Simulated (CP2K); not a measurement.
**NEXAFS of trimethylborane from linear-response TDDFT**

Wanted: line positions and strengths at the B K edge of trimethylborane.

Calculated with CP2K 2026.2; linear-response TDDFT with core-valence separation, all-electron GAPW.

### Step 1. Set-up

Bond lengths: C1–B2 1.592 Å, B2–C3 1.590 Å, B2–C4 1.593 Å, C1–H5 1.110 Å, C1–H6 1.110 Å, C1–H7 1.110 Å, C3–H8 1.110 Å, C3–H9 1.110 Å, C3–H10 1.110 Å, C4–H11 1.110 Å, C4–H12 1.110 Å, C4–H13 1.109 Å. Angles: C1–B2–C3 119.3°, C1–B2–C4 120.8°, C3–B2–C4 119.8°, B2–C1–H5 109.4°, B2–C1–H6 109.4°, B2–C1–H7 110.7°, H5–C1–H6 109.3°, H5–C1–H7 109.0°, H6–C1–H7 109.1°, B2–C3–H8 109.5°, B2–C3–H9 110.3°, B2–C3–H10 109.5°, H8–C3–H9 109.1°, H8–C3–H10 109.3°.

### Step 2. Relaxing the start structure

The start structure is a rough guess, built from the bonding pattern.

run.inp

```
&GLOBAL
  PROJECT mol
  RUN_TYPE GEO_OPT
  PRINT_LEVEL LOW
  PREFERRED_DIAG_LIBRARY SCALAPACK
&END GLOBAL
&MOTION
  &GEO_OPT
    OPTIMIZER BFGS
    MAX_ITER 60
    MAX_FORCE 6.0E-4
    MAX_DR 6.0E-3
    RMS_DR 3.0E-3
  &END GEO_OPT
&END MOTION
&FORCE_EVAL
  &DFT
    BASIS_SET_FILE_NAME BASIS_MOLOPT_UZH
    POTENTIAL_FILE_NAME POTENTIAL_UZH
    CHARGE 0
    &MGRID
      CUTOFF 320
      REL_CUTOFF 40
    &END MGRID
    &SCF
      EPS_SCF 1.0E-6
      MAX_SCF 60
    &END SCF
    &XC
      &XC_FUNCTIONAL PBE
      &END XC_FUNCTIONAL
    &END XC
  &END DFT
  &SUBSYS
    &CELL
      ABC 12 12 12
      PERIODIC XYZ
    &END CELL
    &TOPOLOGY
      &CENTER_COORDINATES
      &END CENTER_COORDINATES
    &END TOPOLOGY
    &COORD
      C    -0.386100    1.520600    0.279700
      B    -0.008500   -0.000500   -0.000800
      C     1.519000   -0.442600    0.028600
      C    -1.139800   -1.078500   -0.308900
      H     0.105200    2.167500   -0.476100
      H    -0.033000    1.807300    1.291700
      H    -1.484300    1.668400    0.223900
      H     2.083700    0.127700   -0.737500
      H     1.609300   -1.527800   -0.185500
      H     1.945400   -0.232700    1.031200
      H    -0.964100   -1.520500   -1.311300
      H    -1.102400   -1.880700    0.456700
      H    -2.144400   -0.608000   -0.291600
    &END COORD
    &KIND C
      BASIS_SET TZV2P-MOLOPT-PBE-GTH-q4
      POTENTIAL GTH-PBE-q4
    &END KIND
    &KIND B
      BASIS_SET TZV2P-MOLOPT-PBE-GTH-q3
      POTENTIAL GTH-PBE-q3
    &END KIND
    &KIND H
      BASIS_SET TZV2P-MOLOPT-PBE-GTH-q1
      POTENTIAL GTH-PBE-q1
    &END KIND
  &END SUBSYS
&END FORCE_EVAL
```

The run is started by

```bash
$ OMP_NUM_THREADS=2 cp2k.psmp -i run.inp -o run.out
```

Numbers of over 12 decimals in the logs are rounded to 6 here.

The program printed:

```text
 [... set-up and first SCF ...]
    13 DIIS/Diag.  0.32E-06    1.2     0.00000061       -25.2573805037 -3.30E-13
  *** SCF run converged in    13 steps ***
  Electronic density on regular grids:        -24.0000000000       -0.0000000000
  Core density on regular grids:               23.9999999977       -0.0000000023
  Total charge density on r-space grids:       -0.0000000023
  Total charge density g-space grids:          -0.0000000023
  Overlap energy of the core charge distribution:               1.98884e-06
[...]
Total charge density on r-space grids:       -0.0000000022
  Total charge density g-space grids:          -0.0000000022
  Overlap energy of the core charge distribution:               2.50708e-06
  Self energy of the core charge distribution:                -58.706281
  Core Hamiltonian energy:                                     19.061263
  Hartree energy:                                              23.917223
  Exchange-correlation energy:                                 -9.532574
  Total energy:                                               -25.260367
 ENERGY| Total FORCE_EVAL ( QS ) energy [hartree]            -25.260367
```

Elapsed: 2.2 min, on 2 threads of Arm Neoverse V1, shared host; peak memory 0.99 GiB.

The optimisation converged. Bond lengths (Å): C1–B2 1.575, B2–C3 1.577, B2–C4 1.571, C–H 1.098 to 1.105.

### Step 3. B K edge, PBEh(45%), aug-cc-pVDZ

One atom of each bonding pattern is excited: B2 (bonded to 3 C).

run.inp

```
&GLOBAL
  PROJECT mol
  RUN_TYPE ENERGY
  PRINT_LEVEL LOW
  PREFERRED_DIAG_LIBRARY SCALAPACK
&END GLOBAL
&FORCE_EVAL
  &DFT
    BASIS_SET_FILE_NAME EMSL_BASIS_SETS
    POTENTIAL_FILE_NAME POTENTIAL
    AUTO_BASIS RI_XAS MEDIUM
    CHARGE 0
    &MGRID
      CUTOFF 300
      REL_CUTOFF 50
      NGRIDS 5
    &END MGRID
    &QS
      METHOD GAPW
    &END QS
    &POISSON
      PERIODIC NONE
      PSOLVER WAVELET
    &END POISSON
    &SCF
      SCF_GUESS ATOMIC
      EPS_SCF 1.0E-07
      MAX_SCF 60
    &END SCF
    &XC
      &XC_FUNCTIONAL
        &HYB_GGA_XC_PBEH
          _BETA 0.45
        &END HYB_GGA_XC_PBEH
      &END XC_FUNCTIONAL
      &HF
        FRACTION 0.45
        &MEMORY
          MAX_MEMORY 3600
        &END MEMORY
      &END HF
    &END XC
    &XAS_TDP
      &DONOR_STATES
        DEFINE_EXCITED BY_INDEX
        ATOM_LIST 2
        STATE_TYPES 1s
        N_SEARCH 4
        LOCALIZE
      &END DONOR_STATES
      TAMM_DANCOFF T
      N_EXCITED 30
      GRID B 150 200
      &KERNEL
        RI_REGION 3
        &XC_FUNCTIONAL
          &HYB_GGA_XC_PBEH
            _BETA 0.45
          &END HYB_GGA_XC_PBEH
        &END XC_FUNCTIONAL
        &EXACT_EXCHANGE
          FRACTION 0.45
        &END EXACT_EXCHANGE
      &END KERNEL
    &END XAS_TDP
    &LOCALIZE
    &END LOCALIZE
  &END DFT
  &SUBSYS
    &CELL
      ABC 13 13 13
      PERIODIC NONE
    &END CELL
    &TOPOLOGY
      &CENTER_COORDINATES
      &END CENTER_COORDINATES
    &END TOPOLOGY
    &COORD
      C    -0.385700    1.509041    0.280939
      B    -0.039899   -0.000907   -0.003214
      C     1.472064   -0.446617    0.025866
      C    -1.150377   -1.068497   -0.312698
      H     0.137904    2.162018   -0.438827
      H     0.006314    1.814657    1.266349
      H    -1.455357    1.754812    0.247666
      H     2.059118    0.137956   -0.703257
      H     1.644645   -1.512450   -0.178044
      H     1.925923   -0.209161    1.003254
      H    -0.948140   -1.550044   -1.285720
      H    -1.083806   -1.896012    0.415926
      H    -2.182690   -0.694795   -0.318239
    &END COORD
    &KIND C
      BASIS_SET aug-cc-pVDZ
      POTENTIAL ALL
    &END KIND
    &KIND B
      BASIS_SET aug-cc-pVDZ
      POTENTIAL ALL
    &END KIND
    &KIND H
      BASIS_SET aug-cc-pVDZ
      POTENTIAL ALL
    &END KIND
  &END SUBSYS
&END FORCE_EVAL
```

The program printed:

```text
[banner, memory and clock lines left out]
 [... set-up lines ...]
 [... banner ...]
 TOTAL NUMBERS AND MAXIMUM NUMBERS
  Total number of            - Atomic kinds:                                   3
                             - Atoms:                                         13
                             - Shell sets:                                    77
                             - Shells:                                        81
                             - Primitive Cartesian functions:                131
                             - Cartesian basis functions:                    181
                             - Spherical basis functions:                    173
  Maximum angular momentum of the orbital basis functions:                     2
 SCF PARAMETERS         Density guess:                                    ATOMIC
                        max_scf:                                              60
                        max_scf_history:                                       0
                        max_diis:                                              4
                        eps_scf:                                        1.00E-07
                        eps_scf_history:                                0.00E+00
                        eps_diis:                                       1.00E-01
                        eps_eigval:                                     1.00E-05
                        level_shift [a.u.]:                             0.000000
                        Mixing method:                           DIRECT_P_MIXING
                        No outer SCF
 Extrapolation method: initial_guess
 Number of electrons:                                                         32
 Number of occupied orbitals:                                                 16
 Number of molecular orbitals:                                                16
 Number of orbital functions:                                                173
 Number of independent orbital functions:                                    173
 SCF WAVEFUNCTION OPTIMIZATION
  Step     Update method      Time    Convergence         Total energy    Change
     1 P_Mix/Diag. 0.40E+00   13.0     0.50744221      -145.2367216079 -1.45E+02
     2 P_Mix/Diag. 0.40E+00    3.1     0.31423873      -144.7616937603  4.75E-01
     3 P_Mix/Diag. 0.40E+00    3.2     0.21221039      -144.5756388951  1.86E-01
     4 P_Mix/Diag. 0.40E+00    3.1     0.13965190      -144.5045213296  7.11E-02
     5 P_Mix/Diag. 0.40E+00    3.1     0.09095999      -144.4769870090  2.75E-02
     6 DIIS/Diag.  0.36E-02    3.2     0.06711190      -144.4660646466  1.09E-02
     7 DIIS/Diag.  0.31E-03    3.2     0.00056795      -144.4579582509  8.11E-03
     8 DIIS/Diag.  0.27E-03    3.2     0.00053112      -144.4579586836 -4.33E-07
     9 DIIS/Diag.  0.34E-03    3.2     0.00024959      -144.4579586965 -1.29E-08
    10 DIIS/Diag.  0.26E-04    3.1     0.00001762      -144.4579588638 -1.67E-07
    11 DIIS/Diag.  0.41E-05    3.1     0.00000192      -144.4579588650 -1.20E-09
    12 DIIS/Diag.  0.81E-06    3.2     0.00000061      -144.4579588650 -3.62E-11
    13 DIIS/Diag.  0.15E-06    3.2     0.00000013      -144.4579588650 -1.11E-12
    14 DIIS/Diag.  0.18E-07    3.2     0.00000002      -144.4579588650 -8.53E-14
  *** SCF run converged in    14 steps ***
  Electronic density on regular grids:        -24.4935869835        7.5064130165
  Core density on regular grids:               32.0000000000       -0.0000000000
  Hard and soft densities (Lebedev):         -165.2944952555     -157.7880816749
  Total Rho_soft + Rho1_hard - Rho1_soft      -32.0000005640
  Total charge density (r-space):              -0.0000005640
  Total Rho_soft + Rho0_soft (g-space):        -0.0000006335
  Overlap energy of the core charge distribution:               8.55832e-06
  Self energy of the core charge distribution:               -116.284843
  Core Hamiltonian energy:                                    -23.975259
  Hartree energy:                                              48.316547
  Exchange-correlation energy:                                 -5.804560
  Hartree-Fock Exchange energy:                               -10.190785
  GAPW| Exc from hard and soft atomic rho1:                    -7.560041
  GAPW| local Eh = 1 center integrals:                        -28.959027
  Total energy:                                              -144.457959
  !===========================================================================!
  !                              XAS TDP                                      !
  !    Starting TDDFPT driven X-rays absorption spectroscopy calculations     !
  !===========================================================================!
  # Create and initialize the XAS_TDP environment
 LOCALIZE| The spread relative to a set of orbitals is computed
 LOCALIZE| Orbitals to be localized: Those with index between          1 and        4
 LOCALIZE| Spread defined by the Berry phase operator
 LOCALIZE| Optimal unitary transformation generated by Jacobi algorithm
  XAS_TDP| Reference calculation: Restricted Closed-Shell Kohn-Sham
  XAS_TDP| Tamm-Dancoff Approximation (TDA): On
  XAS_TDP| Transition Dipole Representation: VELOCITY
  XAS_TDP| EPS_PGF_XAS: 1.0E-05 (= EPS_PGF_ORB)
  XAS_TDP| EPS_FILTER: 1.0E-10
  XAS_TDP| Radial Grid(s) Info: Kind,  na,  nr
                                   B, 150, 200
  XAS_TDP| RI Region's Radius:  3.00 Ang
  XAS_TDP| XC Kernel Functional(s) used for the kernel:
 [... set-up lines ...]
  XAS_TDP| Exact Exchange Kernel: Yes
  EXACT_EXCHANGE| Scale: 0.450
  EXACT_EXCHANGE| Potential : Coulomb
  EXACT_EXCHANGE| EPS_SCREENING: 1.0E-08
  XAS_TDP| Overlap matrix occupation:  1.00
  # Localizing core orbitals for better identification
    Spread Functional     sum_in -w_i ln(|z_in|^2)    sum_in w_i(1-|z_in|^2)
                          sum_in w_i(1-|z_in|^2)/n
    Initial Spread (Berry) :                 0.4735643912        0.4729399286
                                             0.1182349821
    Localization by iterative Jacobi rotation
    Localization  for spin   1 converged in      2 iterations
    Spread Functional     sum_in -w_i ln(|z_in|^2)    sum_in w_i(1-|z_in|^2)
                          sum_in w_i(1-|z_in|^2)/n
    Total Spread (Berry) :                   0.4411651344        0.4406168015
                                             0.1101542004
  # Diagonalize localized MOs wrt the KS matrix in the subspace of each excited
    atom for better donor state identification.
  # Assign the relevant subset of the    4  lowest energy MOs to excited atoms
                    Associated    Associated        Distance to   MO spread (Ang^2)
  Spin  MO index    atom index     atom kind    MO center (Ang)   -w_i ln(|z_ij|^2)
     1         4             2             B          2.110E-06           4.083E-02
  # Integrating the xc kernel on the atomic grids ...
      Excited atom, natoms in RI_REGION:
                 2                   13
  # Computing the RI 3-center Coulomb integrals ...
  # Computing the RI 3-center Exchange integrals for batch    1(/   1) of 1 atoms of kind: B
  # Start of calculations for donor state of type 1s for atom   2 of kind B
    The following localized MO(s) have been associated with the donor state(s)
    based on the overlap with the components of a minimal STO basis:
                                             Spin   MO index     overlap(sum)
                                                1          4          1.01472
    The next best overlap for spin 1 is 0.00000 for MO with index    1
    Mulliken population analysis retricted to the associated MO(s) yields:
                                                  Spin  MO index     charge
                                                     1         4      1.017
    Calculations done:
    First singlet XAS excitation energy (eV):                184.457614
  !===========================================================================!
  !     End of TDDFPT driven X-rays absorption spectroscopy calculations      !
  !===========================================================================!
 ENERGY| Total FORCE_EVAL ( QS ) energy [hartree]           -144.457959
```

Run time: 61 s. Hardware: 2 threads; peak memory 1.8 GiB; 1.8 min of CPU time.

173 basis functions. The leading line of an atom is its first one with 35 % of the strongest within 2.5 eV of its lowest line over the strength cut. The first lines with a strength over 0.0015, states within 0.01 eV together:

| atom | energy (eV) | states | strength, one atom |
| --- | --- | --- | --- |
| B2 (bonded to 3 C) | 184.46 | 1 | 0.0800 |
|  | 190.15 | 1 | 0.0031 |
|  | 190.25 | 1 | 0.0019 |
|  | 191.12 | 1 | 0.0018 |
|  | 191.96 | 1 | 0.0083 |
|  | 192.21 | 2 | 0.0049 |
|  | 192.37 | 1 | 0.0042 |

On this uncorrected scale the thresholds (GW2X ionisation energy less its shift, from the run below) lie at B2 190.4 eV; lines above them are discretised continuum.

Broadened with Gaussians of full width 0.5 eV, alike atoms added (oscillator strength per eV; rows of zeros left out):

| E (eV) | sum |
| --- | --- |
| 183.75 | 0.001 |
| 184.00 | 0.015 |
| 184.25 | 0.093 |
| 184.50 | 0.147 |
| 184.75 | 0.059 |
| 185.00 | 0.006 |
| 189.25 | 0.001 |
| 189.50 | 0.003 |
| 189.75 | 0.004 |
| 190.00 | 0.009 |
| 190.25 | 0.010 |
| 190.50 | 0.005 |
| 190.75 | 0.002 |
| 191.00 | 0.004 |
| 191.25 | 0.005 |
| 191.50 | 0.005 |
| 191.75 | 0.014 |
| 192.00 | 0.028 |
| 192.25 | 0.034 |
| 192.50 | 0.023 |
| 192.75 | 0.009 |
| 193.00 | 0.008 |
| 193.25 | 0.008 |
| 193.50 | 0.004 |
| 193.75 | 0.002 |

### Step 4. GW2X correction, B K edge

Changed: GW2X switched on. The orbitals of the earlier run with this functional and basis are copied in, so most of the SCF is skipped.

Edit run.inp of step 3 so:

```diff
@@ -25,3 +25,3 @@
     &SCF
-      SCF_GUESS ATOMIC
+      SCF_GUESS RESTART
       EPS_SCF 1.0E-07
@@ -64,2 +64,4 @@
       &END KERNEL
+      &GW2X
+      &END GW2X
     &END XAS_TDP
```

The program printed:

```text
 [... SCF ...]
 Total energy:                                              -144.457959
 [...]
  # Start of calculations for donor state of type 1s for atom   2 of kind B
    The following localized MO(s) have been associated with the donor state(s)
    based on the overlap with the components of a minimal STO basis:
                                             Spin   MO index     overlap(sum)
                                                1          4          1.01472
    The next best overlap for spin 1 is 0.00000 for MO with index    1
    Mulliken population analysis retricted to the associated MO(s) yields:
                                                  Spin  MO index     charge
                                                     1         4      1.017
    - GW2X correction for donor MO with spin  1 and MO index    4:
                             iteration                convergence (eV)
                                     1                        8.066035
                                     2                        0.559749
                                     3                        0.001518
      Final GW2X shift for this donor MO (eV):   6.852823
    Calculations done:
    First singlet XAS excitation energy (eV):                191.310438
    Ionization potentials for XPS (GW2X):                    197.207629
  !===========================================================================!
  !     End of TDDFPT driven X-rays absorption spectroscopy calculations      !
  !===========================================================================!
 ENERGY| Total FORCE_EVAL ( QS ) energy [hartree]           -143.548762
```

Elapsed: 22 s, on 2 threads; peak memory 1.7 GiB.

The closing ENERGY line (-143.549 Ha) differs from the SCF total energy (-144.458 Ha); it is printed after the GW2X step and isn't used here.

Against PBEh(45%) in aug-cc-pVDZ, the leading line moves by +6.85 eV, to 191.31 eV.

| atom | GW2X shift (eV) | core ionisation energy (eV) | leading line (eV) | term value (eV) |
| --- | --- | --- | --- | --- |
| B2 | 6.85 | 197.21 | 191.31 | 5.90 |

### Step 5. Another functional, B K edge

Changed: functional from PBEh(45%) to PBE0.

Edit run.inp of step 3 so:

```diff
@@ -32,3 +32,2 @@
         &HYB_GGA_XC_PBEH
-          _BETA 0.45
         &END HYB_GGA_XC_PBEH
@@ -36,3 +35,3 @@
       &HF
-        FRACTION 0.45
+        FRACTION 0.25
         &MEMORY
@@ -57,3 +56,2 @@
           &HYB_GGA_XC_PBEH
-            _BETA 0.45
           &END HYB_GGA_XC_PBEH
@@ -61,3 +59,3 @@
         &EXACT_EXCHANGE
-          FRACTION 0.45
+          FRACTION 0.25
         &END EXACT_EXCHANGE
```

The program printed:

```text
 [... SCF ...]
 Total energy:                                              -144.424181
 [...]
  # Start of calculations for donor state of type 1s for atom   2 of kind B
    The following localized MO(s) have been associated with the donor state(s)
    based on the overlap with the components of a minimal STO basis:
                                             Spin   MO index     overlap(sum)
                                                1          4          1.01842
    The next best overlap for spin 1 is 0.00000 for MO with index    1
    Mulliken population analysis retricted to the associated MO(s) yields:
                                                  Spin  MO index     charge
                                                     1         4      1.021
    Calculations done:
    First singlet XAS excitation energy (eV):                180.786462
  !===========================================================================!
  !     End of TDDFPT driven X-rays absorption spectroscopy calculations      !
  !===========================================================================!
 ENERGY| Total FORCE_EVAL ( QS ) energy [hartree]           -144.424181
```

The job ended after 58 s (2 threads; peak memory 1.8 GiB).

Against PBEh(45%) in aug-cc-pVDZ, the leading line moves by -3.67 eV, to 180.79 eV; the strength of B2's goes from 0.0800 to 0.0659. The next line of B2 over the strength cut lies 4.87 eV higher, against 5.69.

(Continued in part 2 of 2.)

[Banner, clock and machine lines of the logs are left out without a mark of their own.]

[Logs are printed without paths, hosts, clocks, repeated set-up lines and the standing remarks that a program may print on its own settings, such as how far it seeks lower states.]

[Hosts, paths, dates, database ids (printed as entryN), source tags and the programs' standing remarks are cut or masked in the printed files.]
